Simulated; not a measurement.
# Band gap of MoSi2N4/MoSi2N4 (MoSi2N4 type bilayer) from density functionals to GW

Aim: the gap of MoSi2N4/MoSi2N4 (MoSi2N4 type bilayer) at several levels of theory on one structure, with the time that each takes.

Main program and level: unnamed code; density functionals, hybrids and G0W0, plane waves, PAW.

Most raw output is cut from this account.

### Step 1. Set-up

The cell holds 14 atoms: 2 Mo, 8 N and 4 Si. Its edges and angles: a = 2.894 Å, b = 2.894 Å, c = 56.700 Å, α = 90.0°, β = 90.0°, γ = 120.0°. Regions: layer 1 (MoSi2N4), 7 atoms (1 Mo, 4 N and 2 Si); layer 2 (MoSi2N4), 7 atoms (1 Mo, 4 N and 2 Si). Vacuum lies along c.

Structure file:

```xyz
14
Lattice="2.8945 0.0000 0.0000 -1.4472 2.5067 0.0000 0.0000 0.0000 56.7000" Properties=species:S:1:pos:R:3
Mo    0.0000    0.0000   23.4621
N     0.0000    1.6711   24.7044
N     0.0000    1.6711   22.2191
Si    0.0000    1.6711   26.4434
Si    0.0000    1.6711   20.4791
N     1.4472    0.8356   26.9460
N     1.4472    0.8356   19.9687
Mo    0.0000    0.0000   33.2379
N     1.4472    0.8356   34.4809
N     1.4472    0.8356   31.9956
Si    1.4472    0.8356   36.2209
Si    1.4472    0.8356   30.2566
N     0.0000    1.6711   36.7313
N     0.0000    1.6711   29.7540
```

The structure was relaxed with PBE-D3(BJ). At the settings of the band run the largest force is still 0.13 eV/Å. The runs that relaxed it are not among those shown. The Coulomb interaction is cut off across the vacuum.

The logs state that the PAW files were generated under PBE.

### Step 2. PBE on the 9×9×1 mesh

Levels along a band path and on the mesh show where this functional puts the band edges.

This step: DFT, PBE, plane waves, PAW; PAW set soft_1.

The input, input.yaml:

```yaml
crystal:
  lattice:
    - [2.8944902083, 0.0, 0.0]
    - [-1.4472451041, 2.5067020514, 0.0]
    - [0.0, 0.0, 56.7]
  atoms:
    - { symbol: Mo, position: [0.0, 0.0, 0.4137932901] }
    - { symbol: "N", position: [0.3333333333, 0.6666666667, 0.4357039036] }
    - { symbol: "N", position: [0.3333333333, 0.6666666667, 0.3918716826] }
    - { symbol: Si, position: [0.3333333333, 0.6666666667, 0.4663730812] }
    - { symbol: Si, position: [0.3333333333, 0.6666666667, 0.3611838387] }
    - { symbol: "N", position: [0.6666666667, 0.3333333333, 0.4752382644] }
    - { symbol: "N", position: [0.6666666667, 0.3333333333, 0.3521819916] }
    - { symbol: Mo, position: [0.0, 0.0, 0.5862067099] }
    - { symbol: "N", position: [0.6666666667, 0.3333333333, 0.6081283174] }
    - { symbol: "N", position: [0.6666666667, 0.3333333333, 0.5642960964] }
    - { symbol: Si, position: [0.6666666667, 0.3333333333, 0.6388161613] }
    - { symbol: Si, position: [0.6666666667, 0.3333333333, 0.5336269188] }
    - { symbol: "N", position: [0.3333333333, 0.6666666667, 0.6478180084] }
    - { symbol: "N", position: [0.3333333333, 0.6666666667, 0.5247617356] }
  periodic: [true, true, false]
kpoints:
  mp_grid: { grid: [9, 9, 1] }
  band_path:
    path:
      - [0, 0, 0]
      - [0.5, 0, 0]
      - [0.3333333333333, 0.3333333333333, 0]
      - [0, 0, 0]
    npoints: 10
hamiltonian:
  xc: pbe
  pseudopotentials: { kind: paw, paw: { folder: soft_1 } }
scf:
  occupations: { method: fermi_dirac, width: 0.02 }
  n_extra_bands: 8
output:
  eigenvalues: true
  forces: true
  stress: true
  write_density: true
  write_potential: true
  elf: true
  volumetric_format: npy
```

Run with:

```sh
$ dft run input.yaml --threads 8 --pin off --max-ram 17510MiB --backend cpu --events-out ev --progress --plain --runs-dir out
```

Wall time 6.3 s (8 threads of Arm Neoverse V2, shared host); peak memory 1.4 GiB.

Numbers from this step:

```yaml
filled_bands: 42
gap: 1.701 eV
valence_top_at: Γ
conduction_bottom_at: K
least_direct_gap: 2.101 eV
cell_height: 56.70 Å
thickness_between_outer_atoms: 16.76 Å
ionisation_potential_top_face: 5.303 eV
electron_affinity_top_face: 3.602 eV
```

Over mesh and path the gap is 1.701 eV, from k = Γ to k = (0.333, 0.333, 0.000). The least direct gap found is 2.101 eV, at k = (0.333, 0.333, 0.000). The program's warnings for this run: xc potential rough in thin density.

### Step 3. PBE+SOC on the 9×9×1 mesh

This run has two-component orbitals with spin-orbit coupling.

This step: DFT, PBE with spin-orbit coupling, plane waves, PAW; PAW set soft_1.

input.yaml: that of step 2 with these lines changed.

```diff
@@ -24,14 +24,13 @@
   band_path:
-    path:
-      - [0, 0, 0]
-      - [0.5, 0, 0]
-      - [0.3333333333333, 0.3333333333333, 0]
-      - [0, 0, 0]
-    npoints: 10
+    path: [[0.0, 0.0, 0.0], [0.5, 0.0, 0.0], [0.3333333333, 0.3333333333, 0.0]]
+    npoints: 1
 hamiltonian:
   xc: pbe
-  pseudopotentials: { kind: paw, paw: { folder: soft_1 } }
+  pseudopotentials: { kind: paw_fr, paw: { folder: soft_1 } }
 scf:
-  occupations: { method: fermi_dirac, width: 0.02 }
-  n_extra_bands: 8
+  occupations: { method: fixed }
+  n_extra_bands: 16
+magnetization:
+  noncollinear: true
+  spin_orbit: true
 output:
```

It took 40 s on 8 threads; peak memory 4.6 GiB.

This step gave:

* gap: 1.698 eV
* valence top at: Γ
* conduction bottom at: K
* least direct gap: 2.033 eV
* cell height: 56.70 Å
* thickness between outer atoms: 16.76 Å
* ionisation potential (top face): 5.303 eV
* electron affinity (top face): 3.605 eV

Over mesh and listed points the gap is 1.698 eV, from k = Γ to k = (0.333, 0.333, 0.000). The least direct gap found is 2.033 eV, at k = (0.333, 0.333, 0.000). PBE+SOC against PBE: 1.698 − 1.701 = −0.003 eV, with the same mesh, set of files (read in its fully relativistic form for the spin-orbit run) and cutoff, and both edges at the same k points. The spin-orbit run sees mesh and listed points alone, so its gap is an upper bound: the coupling can move an edge off these points, and the change over the zone, its sign included where it is small, is not known. The program's warnings for this run: xc potential rough in thin density.

### Step 4. HSE06 on the 6×6×1 mesh

HSE06 mixes in a quarter of exact exchange at short range.

This step: DFT, HSE06, plane waves, PAW; PAW set soft_1.

input.yaml: that of step 3 with these lines changed.

```diff
@@ -22,3 +22,3 @@
 kpoints:
-  mp_grid: { grid: [9, 9, 1] }
+  mp_grid: { grid: [6, 6, 1] }
   band_path:
@@ -27,17 +27,8 @@
 hamiltonian:
-  xc: pbe
-  pseudopotentials: { kind: paw_fr, paw: { folder: soft_1 } }
+  xc: hse06
+  pseudopotentials: { kind: paw, paw: { folder: soft_1 } }
 scf:
   occupations: { method: fixed }
-  n_extra_bands: 16
-magnetization:
-  noncollinear: true
-  spin_orbit: true
+  n_extra_bands: 8
 output:
   eigenvalues: true
-  forces: true
-  stress: true
-  write_density: true
-  write_potential: true
-  elf: true
-  volumetric_format: npy
```

Wall time 64 s (8 threads); peak memory 6.9 GiB; 7.7 min of CPU time.

Numbers from this step:

* gap: 2.264 eV
* valence top at: Γ
* conduction bottom at: K
* least direct gap: 2.595 eV
* ionisation potential (top face): 5.901 eV
* electron affinity (top face): 3.637 eV
* exact-exchange fraction: 0.25

Over mesh and listed points the gap is 2.264 eV, from k = Γ to k = (0.333, 0.333, 0.000). The least direct gap found is 2.595 eV, at k = (0.333, 0.333, 0.000). HSE06 against PBE: 2.264 − 1.701 = +0.563 eV. The runs also differ in mesh (9×9×1 and 6×6×1), so how much of this comes from the functional alone is not known. The program's warnings for this run: metallic iterate.

### Step 5. G0W0@PBE, 6×6×1 mesh, 381 empty bands, screening to 55 eV, PAW set soft_1 files

G0W0 replaces the xc potential by a self-energy built once from the orbitals of the start. Levels are corrected in the window of bands that the input names, at points of the mesh.

This step: G0W0 on PBE, plane waves, PAW; PAW set soft_1.

input.yaml: that of step 4 with these lines changed.

```diff
@@ -23,7 +23,4 @@
   mp_grid: { grid: [6, 6, 1] }
-  band_path:
-    path: [[0.0, 0.0, 0.0], [0.5, 0.0, 0.0], [0.3333333333, 0.3333333333, 0.0]]
-    npoints: 1
 hamiltonian:
-  xc: hse06
+  xc: pbe
   pseudopotentials: { kind: paw, paw: { folder: soft_1 } }
@@ -31,4 +28,8 @@
   occupations: { method: fixed }
-  n_extra_bands: 8
-output:
-  eigenvalues: true
+  convergence: { dr2_threshold: 1.0e-10 }
+gw:
+  n_empty_bands: 381
+  ecut_chi: 55.0
+  qp_bands: [v4, c4]
+  qp_kpoints: band_edges
+  screening: { model: contour_deformation }
```

It took 1.8 min on 8 threads; peak memory 4.6 GiB.

This step gave:

| Item | Value |
| --- | --- |
| bands summed | 423 |
| plane waves in the screening matrix | 375 |
| G0W0 gap over the corrected points | 2.458 eV |
| k of the valence top | 0, 0, 0 |
| k of the conduction bottom | 0.3333, 0.3333, 0 |
| starting gap on the mesh | 1.700 eV |
| Z at the valence top | 0.7622 |
| Z at the conduction bottom | 0.7567 |
| least direct G0W0 gap over the corrected points | 2.818 eV |

Over 6 of 7 irreducible mesh points the G0W0 gap is 2.458 eV, from k = Γ to k = (0.333, 0.333, 0.000). The PBE gap of this run on the mesh is 1.700 eV. The two states that bound the G0W0 gap lie that far apart at the start, so the correction of the gap is 2.458 − 1.700 = +0.758 eV.

### Step 6. All levels together

Each gap is the least one over the points named; times are wall times on shared hosts, not benchmarks. A G0W0 time includes the run's own self-consistent start. Runs with listed points see these and the mesh alone, so an edge that moves elsewhere is missed. Rows marked * are further runs, not shown as steps, whose inputs differ from the G0W0 step on the same start in the columns given; solver thresholds can differ too.

| level | mesh | files, cutoff | bands summed, screening | points | gap (eV) | valence top | conduction bottom | least direct gap (eV) | time |
| --- | --- | --- | --- | --- | --- | --- | --- | --- | --- |
| PBE | 9×9×1 | soft_1 PAW, 420 eV | - | mesh and path | 1.701 | Γ | (0.333, 0.333, 0.000) | 2.101 | 6.3 s |
| PBE+SOC | 9×9×1 | soft_1 PAW, 420 eV | - | mesh and listed points | 1.698 | Γ | (0.333, 0.333, 0.000) | 2.033 | 40 s |
| HSE06 | 6×6×1 | soft_1 PAW, 420 eV | - | mesh and listed points | 2.264 | Γ | (0.333, 0.333, 0.000) | 2.595 | 64 s |
| G0W0@PBE* | 6×6×1 | soft_1 PAW, 420 eV | 195, 30 eV | 6 of 7 irreducible mesh points | 2.518 | Γ | (0.333, 0.333, 0.000) | 2.836 | 41 s |
| G0W0@PBE | 6×6×1 | soft_1 PAW, 420 eV | 423, 55 eV | 6 of 7 irreducible mesh points | 2.458 | Γ | (0.333, 0.333, 0.000) | 2.818 | 1.8 min |

### Step 7. What came out

```json
{
 "PBE, over mesh and path": "1.701 eV",
 "PBE+SOC, over mesh and listed points": "1.698 eV",
 "HSE06, over mesh and listed points": "2.264 eV",
 "G0W0@PBE (423 bands, 6×6×1), over 6 of 7 irreducible mesh points": "2.458 eV",
 "known limits": "finite bands, screening cutoff and k mesh; no spin-orbit coupling in G0W0; screening cutoff under 40 eV in some runs"
}
```

What this shows: The rows run from 1.698 eV (PBE+SOC) to 2.518 eV (G0W0@PBE (195 bands, 6×6×1)). They differ in mesh, bands and screening cutoff of G0W0 and the points over which the gap was sought as well as in level, so only pairs that share these are like for like. PBE+SOC against PBE: 1.698 − 1.701 = −0.003 eV, with the same mesh, set of files (read in its fully relativistic form for the spin-orbit run) and cutoff, and both edges at the same k points. The spin-orbit run sees mesh and listed points alone, so its gap is an upper bound: the coupling can move an edge off these points, and the change over the zone, its sign included where it is small, is not known. G0W0@PBE (423 bands, 6×6×1) moves the gap of its own start on the mesh by 2.458 − 1.700 = +0.758 eV, between the same two levels. Both edges that PBE shows over mesh and path lie at k points where levels were corrected. Levels at other points were not corrected, so a lower G0W0 gap elsewhere in the zone is not ruled out. What spin-orbit coupling does to the G0W0 levels was not computed, so no sum with the G0W0 gap is formed. For G0W0@PBE: from 195 bands and 30 eV to 423 bands and 55 eV the gap moves by 2.458 − 2.518 = −0.060 eV; bands and screening cutoff rise together, so their parts are not told apart. Two runs can't test a law of convergence, so the limit is not known. The G0W0 runs are scalar-relativistic. No pair of G0W0 runs that differ in the mesh alone is shown (6×6×1 is a supercell whose nearest images lie 17 Å apart), so the error from the mesh is not known here. G0W0 is shown with one set of atomic data (soft_1 PAW), so the error from the files is not known here. A screening cutoff under 40 eV is crude: G0W0@PBE with 195 bands at 30 eV.

[Paths, hosts, dates, memory and timing lines, banners, echoed tables and standing remarks are left out of the program output.]

[Logs are printed without paths, hosts, clocks, repeated set-up lines and the standing remarks that a program may print on its own settings, such as how far it seeks lower states.]

[Runs of the session that timed out or met a known fault of the program may be left out.]

[Cells called generated may have been cut or substituted from an entry of the Crystallography Open Database or the Materials Project.]

[Hosts, paths, dates, database ids (printed as entryN), source tags and the programs' standing remarks are cut or masked in the printed files.]
